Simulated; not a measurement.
# CH3 on Ag(100), bridge start, 2x2 cell: photoemission fingerprints, part 2 of 3

Wanted: core-level shifts and unfolded surface bands for CH3 on Ag(100), bridge start, 2x2 cell. Spin–orbit coupling is left out of the bands throughout.

DFT, PBE, plane-wave PAW, scalar-relativistic; PAW set soft_1 (the session's first sound run).

So far, work function, upper face (eV): step 2 (the clean face) 4.20; step 3 (relaxing the atoms) 4.40.

### 4. Layer-resolved bands, DOS and potential (continued)

A(k,E), bottom over k along the path and E. Zero: Fermi level.

Ten even steps from '_' (0.0 eV⁻¹) to '@' (6.4 eV⁻¹), each cell a mean:
```
______..____________________________________..::..........______::____
..__..__________________________________________..____________::____..
____________________________________________________________::__....__
____________________________________________..__________..::__..______
________________________..__..__..____________________..::__..________
______________________________________________......::......__________
________________________________________________....::..______________
________________________________________________::..__________________
________..____________________________________..______________________
____________..________________________________________________________
______________..____________..______________::________________________
==----..____..__..__....____..____....____..__________________..----==
**####%%**--::------++**##########**++++++********++++++++++**######**
========##@@##****++++++**************++++==------==========##++======
......::::::==**####++++============++%%##**++++++==--==****--::......
..::::::::--==============------==++**++++**##########**--::......::..
::::----++++**####**==--::::::::::::::::::--::::::::--==++++++==--::::
++++++++==--::....::==----==========------::--::::::::----==++++++++++
--::::..______________..::::::::::::..................________..::::--
______________________________________________________________________
______________________________________________________________________
______________________________________________________________________
```
Columns: k along the path (Å⁻¹) from 0 to 3.66; rows upwards: E (eV) from -7.7 to 3.18.

Peaks of A(k,E) at the labelled points: for each region the eleven nearest the zero at most, each over 6 % of that point's highest, less those above the energy where the solved bands run out; weight and spread sum the levels within three half widths or 0.3 eV, so near peaks share levels. Peaks of the spectral function, the first 40 of 125 rows:

```
point  weight on  E (eV)  A (1/eV)  weight near the peak  rms spread of levels (eV)
    M      total   -4.24     1.185                 0.481                      0.148
    M      total   -4.12     1.193                 0.306                       0.14
    M      total    -3.7     8.312                 3.096                      0.136
    M      total    -3.5     7.274                 4.348                      0.176
    M      total   -3.38     9.492                 3.362                       0.14
    M      total      -3     19.04                 7.924                       0.17
    M      total   -2.72     19.49                 7.368                      0.178
    M      total   -2.52     11.75                 4.933                      0.103
    M      total    2.24     11.66                 1.922                      0.007
    M        top   -4.12     0.497                 0.141                      0.138
    M        top    -3.7     2.356                 0.858                      0.128
    M        top    -3.5     1.783                 1.045                      0.188
    M        top   -3.38     1.179                 0.802                      0.165
    M        top    -3.2      2.09                 1.125                      0.158
    M        top   -2.98      3.02                  0.99                      0.115
    M        top   -2.54     6.001                 0.944                      0.026
    M        top   -0.74     0.647                  0.11                      0.083
    M        top    2.24     1.409                 0.231                      0.007
    M     middle   -5.62     3.201                 2.902                      0.187
    M     middle   -5.34      3.37                 1.333                      0.167
    M     middle   -5.14     1.662                 0.917                      0.096
    M     middle   -4.58     3.318                 0.739                      0.068
    M     middle    -3.7     1.988                 0.968                      0.144
    M     middle    -3.5     3.116                 1.383                       0.15
    M     middle   -3.38     4.082                 1.097                      0.106
    M     middle      -3      9.16                 3.989                      0.154
    M     middle   -2.72     12.13                 3.161                      0.126
    M     middle    2.24     6.295                 1.039                      0.007
    M     bottom   -5.14     2.694                 1.819                      0.088
    M     bottom   -4.58      3.14                 0.679                      0.065
    M     bottom    -3.7     3.967                 1.269                      0.129
    M     bottom    -3.5     2.374                 1.919                      0.186
    M     bottom   -3.38     4.227                 1.462                       0.14
    M     bottom   -3.18     3.642                 2.533                      0.159
    M     bottom      -3     6.996                 2.944                      0.173
    M     bottom   -2.74     6.829                 3.022                      0.204
    M     bottom    -2.5     6.625                 1.997                       0.12
    M     bottom    2.24     3.945                 0.651                      0.007
    Γ      total   -3.58     20.12                 6.524                      0.124
    Γ      total   -3.42     11.76                 7.254                      0.184
```

The DOS has structure finer than the step of the table below, so its rows give means over 1 eV, whole bins alone (the curve runs from -14.2 to 5.72 eV). Peaks (eV: height): total -5.4: 63.0, -3.1: 80.5; Ag 4d -3.1: 78.5; Ag 5s -5.8: 6.60, -0.4: 4.27, 0.6: 3.77, 3.0: 3.79; Ag 5p* 1.4: 3.88, 2.9: 5.34, 4.9: 8.89, 5.5: 10.8; C 2p -5.6: 3.86.

* holds the states left over by the projection beside any projected weight of its own. The DOS by E, zero at the Fermi level; means over each step; values in states/eV/cell:

```
E (eV)   total   Ag 4d   Ag 5s   Ag 5p*     C 2p     H 1s     C 2s
   -13  0.0233  3.3e-4  4.7e-4   1.9e-5   1.6e-4  0.00934   0.0126
   -12    1.98  0.0282  0.0400  0.00194   0.0137    0.791     1.07
   -11       0       0       0        0        0        0        0
   -10       0       0       0        0        0        0        0
    -9       0       0       0        0        0        0        0
    -8       0       0  1.7e-5        0        0        0        0
    -7   0.845  0.0183   0.817  0.00643  0.00135   8.7e-4   2.4e-4
    -6    23.2    16.7    4.23    0.129     1.37    0.826  0.00211
    -5    59.2    53.9    3.53    0.401    0.871    0.493  0.00121
    -4    70.6    67.6    1.91    0.453    0.384    0.163  0.00315
    -3    57.5    55.3    1.70    0.186    0.222    0.113  0.00249
    -2    5.03    2.08    2.52    0.182    0.231   0.0125  0.00417
    -1    5.11    1.21    3.03    0.445    0.394   0.0116   0.0235
     0    6.14   0.944    3.56     1.30    0.292   0.0106   0.0360
     1    6.54   0.564    3.29     2.49    0.133   0.0192   0.0367
     2    6.29   0.338    2.51     3.25   0.0696   0.0618   0.0550
     3    7.16   0.301    2.77     3.91   0.0445   0.0795   0.0473
     4    8.08   0.209    2.31     5.26   0.0480    0.165   0.0845
     5    10.7   0.181    1.75     8.36    0.100    0.249   0.0549
```

This run's widths, added to any smearing of the DOS itself: Gaussian 0.35 eV, Lorentzian 0.2 eV plus 0.03 an eV of depth. The intensity by binding energy, zero at the Fermi level; values in % of the maximum within 13 eV:

```
binding energy (eV)  21.2 eV  40.8 eV  1253.6 eV  1486.7 eV  5414.7 eV
               -1.0    0.721    0.682      0.692      0.694      0.765
               -0.5     1.01    0.934      0.948      0.955       1.14
                0.0     2.66     2.20       2.25       2.30       3.72
                0.5     4.36     3.52       3.49       3.57       5.75
                1.0     5.11     4.26       4.17       4.24       6.17
                1.5     6.83     6.03       6.08       6.15       8.28
                2.0     9.39     8.84       9.05       9.11       10.7
                2.5     27.3     26.8       27.3       27.3       28.4
                3.0     86.9     85.7       87.4       87.5       87.8
                3.5     99.9     99.9       99.9       99.9       99.9
                4.0     96.3     95.7       96.0       96.0       96.3
                4.5     90.9     88.3       90.6       90.7       91.3
                5.0     76.6     72.5       74.8       74.9       76.5
                5.5     68.1     59.5       61.4       61.5       64.3
                6.0     29.7     25.2       26.0       26.0       28.4
                6.5     7.54     6.67       7.01       7.06       8.27
                7.0     3.44     3.12       3.29       3.32       3.95
                7.5     2.09     1.92       1.99       1.99       2.19
                8.0     1.44     1.33       1.37       1.37       1.46
                8.5     1.06    0.993       1.01       1.02       1.07
                9.0    0.820    0.775      0.787      0.788      0.824
                9.5    0.655    0.628      0.632      0.633      0.659
               10.0    0.536    0.526      0.521      0.522      0.543
               10.5    0.448    0.459      0.442      0.442      0.460
               11.0    0.380    0.435      0.390      0.389      0.405
               11.5        -    0.533      0.385      0.382      0.399
               12.0        -     1.15      0.551      0.540      0.571
               12.5        -     1.02      0.486      0.477      0.504
               13.0        -    0.404      0.274      0.272      0.284
               13.5        -    0.257      0.212      0.211      0.220
               14.0        -    0.204      0.182      0.182      0.188
```

Maxima picked by a test of local sharpness, so broad peaks and shoulders can be missing; peaks within 0.45 eV of a curve's cut are left out. Valence peaks, by row:

```
photon energy (eV)  binding energy (eV)  height (% of the maximum within 13 eV)  main shell  its share (%)
              21.2                 3.45                                     100       Ag 4d          98.43
              40.8                 3.45                                     100       Ag 4d           99.5
              1254                 3.45                                     100       Ag 4d          99.72
              1487                 3.45                                     100       Ag 4d          99.68
              5415                 3.45                                     100       Ag 4d          98.54
```

From the Fermi level. The planar mean, electrostatic potential by z:

z (Å), planar mean, electrostatic potential (eV) and a bar from the least value:
```
      0.0       4.36 ##############################
      0.5       4.34 ##############################
      1.0       4.33 ##############################
      1.5       4.31 ##############################
      2.0       4.30 ##############################
      2.5       4.30 ##############################
      3.0       4.30 ##############################
      3.5       4.30 ##############################
      4.0       4.30 ##############################
      4.5       4.28 ##############################
      5.0       4.24 ##############################
      5.5       4.07 #############################
      6.0       3.50 ############################
      6.5       1.13 ######################
      7.0      -5.95 #####
      7.5      -7.71 
      8.0      -6.06 ####
      8.5      -0.67 ##################
      9.0      -5.38 ######
      9.5      -7.88 
     10.0      -6.83 ###
     10.5      -1.00 #################
     11.0      -4.38 #########
     11.5      -7.81 
     12.0      -7.29 #
     12.5      -1.82 ###############
     13.0      -3.36 ###########
     13.5      -7.72 
     14.0      -7.69 
     14.5      -2.88 ############
     15.0      -2.75 #############
     15.5      -7.40 #
     16.0      -7.53 #
     16.5      -2.68 #############
     17.0       2.54 #########################
     17.5       2.43 #########################
     18.0       0.84 #####################
     18.5       2.08 ########################
     19.0       3.94 #############################
     19.5       4.30 ##############################
     20.0       4.38 ##############################
     20.5       4.39 ##############################
     21.0       4.40 ##############################
     21.5       4.40 ##############################
     22.0       4.40 ##############################
     22.5       4.40 ##############################
     23.0       4.40 ##############################
     23.5       4.40 ##############################
     24.0       4.40 ##############################
     24.5       4.39 ##############################
     25.0       4.37 ##############################
```

Shapes are the site's partial DOS without matrix elements, which overweights lines from ligand s bands. Intensity against emission energy less the core level's binding energy, zero at the Fermi level; read off at these points; values in % of the unpolarised maximum:

```
emission energy less the core level's binding energy (eV)    C K  C K, E along x  C K, E along y  C K, E along z  Ag L-beta2
                                                   -14.00  0.118           0.123           0.118           0.113        2.34
                                                   -13.50  0.158           0.148           0.133           0.194        2.61
                                                   -13.00  0.299           0.207           0.151           0.540        2.92
                                                   -12.50  0.656           0.340           0.173            1.45        3.28
                                                   -12.00  0.712           0.379           0.201            1.56        3.72
                                                   -11.50  0.394           0.302           0.236           0.644        4.25
                                                   -11.00  0.280           0.299           0.281           0.260        4.90
                                                   -10.50  0.293           0.349           0.340           0.190        5.72
                                                   -10.00  0.345           0.428           0.420           0.185        6.77
                                                    -9.50  0.427           0.545           0.533           0.203        8.13
                                                    -9.00  0.553           0.722           0.699           0.238        9.96
                                                    -8.50  0.755            1.01           0.961           0.295        12.5
                                                    -8.00   1.11            1.52            1.41           0.391        16.1
                                                    -7.50   1.84            2.64            2.31           0.588        21.3
                                                    -7.00   4.10            6.45            4.76            1.10        29.2
                                                    -6.50   17.1            29.9            18.2            3.08        40.7
                                                    -6.00   66.9             105            85.8            9.58        55.7
                                                    -5.68   97.6             134             144            15.0        66.3
                                                    -5.58   99.9             131             152            16.5        69.6
                                                    -5.50   98.3             124             153            17.7        72.2
                                                    -5.00   57.8            59.3            87.9            26.1        86.8
                                                    -4.50   32.0            25.8            33.6            36.5        96.7
                                                    -4.18   26.9            19.5            21.7            39.4        99.6
                                                    -4.00   25.1            17.9            18.7            38.8        99.9
                                                    -3.50   20.7            16.4            14.6            31.1        95.2
                                                    -3.00   14.9            14.3            9.01            21.4        82.3
                                                    -2.50   11.0            7.90            3.59            21.4        64.5
                                                    -2.00   14.4            4.97            1.60            36.5        47.3
                                                    -1.50   20.7            4.81            1.03            56.3        34.1
                                                    -1.00   23.8            4.43           0.739            66.2        25.1
                                                    -0.78   24.2            4.19           0.642            67.7        22.1
                                                    -0.50   22.4            3.67           0.544            62.3        18.9
                                                     0.00   12.2            2.04           0.394            32.2        14.6
                                                     0.50   2.70           0.612           0.284            6.46        11.5
                                                     1.00  0.584           0.278           0.230            1.17        9.20
```

Window up to 5.7 eV. Shell moments, by row:

```
element  shell  occupied states an atom  centre of occupied part (eV)  rms width of occupied part (eV)  centre up to the window's top (eV)  rms width up to the window's top (eV)
      H     1s                   0.8087                        -7.469                            3.426                              -5.002                                  5.675
      C     2s                    1.138                        -11.67                            2.425                              -8.476                                  6.517
      C     2p                    3.665                        -4.247                            1.923                              -3.394                                  2.946
     Ag     5s                   0.9903                        -3.542                            2.175                             -0.9566                                   3.59
     Ag    5p*                   0.1225                        -2.489                            2.012                               3.237                                  2.351
     Ag     4d                    9.872                        -4.114                           0.9666                              -4.053                                  1.153
```

The broadened DOS, unweighted empty DOS by E, zero at the Fermi level; read off at these points:

E (eV), broadened DOS, unweighted empty DOS (states/eV/cell) and a bar:
```
    -0.93        0.0 
    -0.72        0.0 
    -0.62        0.0 
    -0.42        0.2 
    -0.33        0.4 #
    -0.12        1.7 #####
    -0.03        2.6 #######
     0.07        3.5 ##########
     0.17        4.2 ############
     0.38        5.3 ###############
     0.57        5.9 #################
     0.68        6.0 #################
     0.88        6.0 #################
     0.97        6.1 #################
     1.18        6.6 ##################
     1.38        6.9 ###################
     1.48        6.8 ###################
     1.68        6.2 #################
     1.88        6.1 #################
     1.98        6.2 #################
     2.17        6.5 ##################
     2.27        6.4 ##################
     2.48        6.1 #################
     2.67        6.3 ##################
     2.77        6.9 ###################
     2.98        7.9 ######################
     3.17        7.9 ######################
     3.27        7.7 #####################
     3.48        7.4 #####################
     3.58        7.4 #####################
     3.77        7.8 ######################
     3.98        8.4 #######################
     4.08        8.5 ########################
     4.28        8.5 ########################
     4.47        8.9 #########################
     4.58        9.3 ##########################
     4.78       10.3 #############################
     4.88       10.5 #############################
     5.08       10.7 ##############################
```

The spectra weight each projected shell by its atomic cross section (Dirac–Hartree–Slater) and angular factor, for unpolarised light with the analyser at 45° from the beam. Broadening, on top of any smearing of the DOS itself: a Gaussian of 0.35 eV and a Lorentzian of 0.2 eV plus 0.03 times the binding energy (full widths), Fermi edge at 300 K. Each atom is damped by exp[−depth/(λ cos θ)], θ = 30° from the normal, λ from the universal curve. Curves are cut 10 eV under the photon energy, above any shell that the free atom's threshold puts out of reach, or at the lower edge of the window: 11.2 eV at 21.2 eV, 14.2 eV at 40.8 eV, 14.2 eV at 1253.6 eV, 14.2 eV at 1486.7 eV and 14.2 eV at 5414.7 eV. A star in tables and legends marks shells that hold the states left over by the projection (1.0 % of the filled ones), a stand-in for orbitals that the files don't project on. Dipole terms alone, which is rough above 3 keV; no background, satellites or final-state effects.

Share of each shell in the spectrum's area (%), by photon energy:

```
shell  21.2 eV  40.8 eV  1253.6 eV  1486.7 eV  5414.7 eV
 C 2p      4.1      1.5        0.0        0.0        0.0
Ag 5s      0.0      0.0        1.0        1.2        5.4
Ag 4d     94.7     97.8       98.8       98.7       94.4
```

Cross sections used, in Mb an electron:

```
shell  21.2 eV  40.8 eV  1253.6 eV  1486.7 eV  5414.7 eV
 C 2p      2.7     0.84     1.9e-5     9.8e-6     5.9e-8
Ag 5s    0.011    0.022     3.7e-4     2.7e-4     2.4e-5
Ag 4d      1.9      3.6     0.0033     0.0021     3.5e-5
```

Run time: 7.7 s on 1 × NVIDIA GB200 with 8 threads of Arm Neoverse V2, shared host (SCF, states at listed k-points and DOS, PBE, Ag20H3C, 24 atoms, k-mesh 6×6×1, cutoff 420 eV).

[end of part 2 of 3]

[Logs are printed without paths, hosts, clocks, repeated set-up lines and the standing remarks that a program may print on its own settings, such as how far it seeks lower states.]

[Hosts, paths, dates, database ids (printed as entryN), source tags and the programs' standing remarks are cut or masked in the printed files.]

[Maps of the electrostatic potential energy from the program leave out the sawtooth potential of an applied field or a dipole correction, so their vacuum need not be flat; work functions include it.]
